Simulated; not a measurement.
Computed results, one entry a study.

```cif
data_w8cl
_symmetry_space_group_name_H-M 'P 1'
_symmetry_Int_Tables_number 1
_cell_length_a 4.4689
_cell_length_b 3.1600
_cell_length_c 25.8833
_cell_angle_alpha 90.000
_cell_angle_beta 90.000
_cell_angle_gamma 90.000
_cell_volume 365.52
loop_
_atom_site_label
_atom_site_type_symbol
_atom_site_fract_x
_atom_site_fract_y
_atom_site_fract_z
_atom_site_occupancy
W1 W 0.00000 0.00000 0.32840 1
W2 W 0.50000 0.50000 0.32840 1
W3 W 0.00000 0.50000 0.41473 1
W4 W 0.50000 0.00000 0.41473 1
W5 W 0.00000 0.00000 0.49924 1
W6 W 0.50000 0.50000 0.50223 1
W7 W 0.00000 0.50000 0.58458 1
W8 W 0.50000 0.00000 0.58419 1
Cl9 Cl 0.00000 0.00000 0.66039 1
_calc_subject 'Simulated STM of W(110)-(rectangular two-atom cell)-Cl, longbridge site'
_calc_method 'plane-wave DFT, PBEsol, built-in PAW; Tersoff-Hamann images (and 1 further level or step)'
_calc_program 'unnamed code'
_calc_settings_of_one_run 'cutoff 420 eV, 14×20×1 k-mesh, Fermi-Dirac occupations, smearing width 0.05 eV, surface W(110)-(rectangular two-atom cell)-Cl, longbridge site, biases (-0.3, -1, -2, 0.3, 1, 2) V, heights (3.5) Å'
_calc_cost '4 runs, 12 min in all on 2 threads of Arm Neoverse N1, shared host (the runs of this entry)'
_calc_notes 'This run has no spin polarisation although its electron count is odd. The program’s warnings: xc potential rough in thin density. The in-plane cell was held at the value typed in, not relaxed. Spin-orbit coupling is left out, which matters for the bands of elements this heavy.'
_calc_work_function '4.13 eV'
_calc_filled_states_sample_bias_minus_0p3_v_setpoint_the_mean_density_at_3p5_a 'corrugation 0.38 Å, highest over Cl'
_calc_filled_states_sample_bias_minus_1_v_setpoint_the_mean_density_at_3p5_a 'corrugation 0.45 Å, highest over Cl'
_calc_filled_states_sample_bias_minus_2_v_setpoint_the_mean_density_at_3p5_a 'corrugation 0.44 Å, highest over Cl'
_calc_empty_states_sample_bias_plus_0p3_v_setpoint_the_mean_density_at_3p5_a 'corrugation 0.29 Å, highest over Cl'
_calc_empty_states_sample_bias_plus_1_v_setpoint_the_mean_density_at_3p5_a 'corrugation 0.25 Å, highest over Cl'
_calc_empty_states_sample_bias_plus_2_v_setpoint_the_mean_density_at_3p5_a 'corrugation 0.39 Å, highest over Cl'
```

[Logs are printed without paths, hosts, clocks, repeated set-up lines and the standing remarks that a program may print on its own settings, such as how far it seeks lower states.]

[Hosts, paths, dates, database ids (printed as entryN), source tags and the programs' standing remarks are cut or masked in the printed files.]
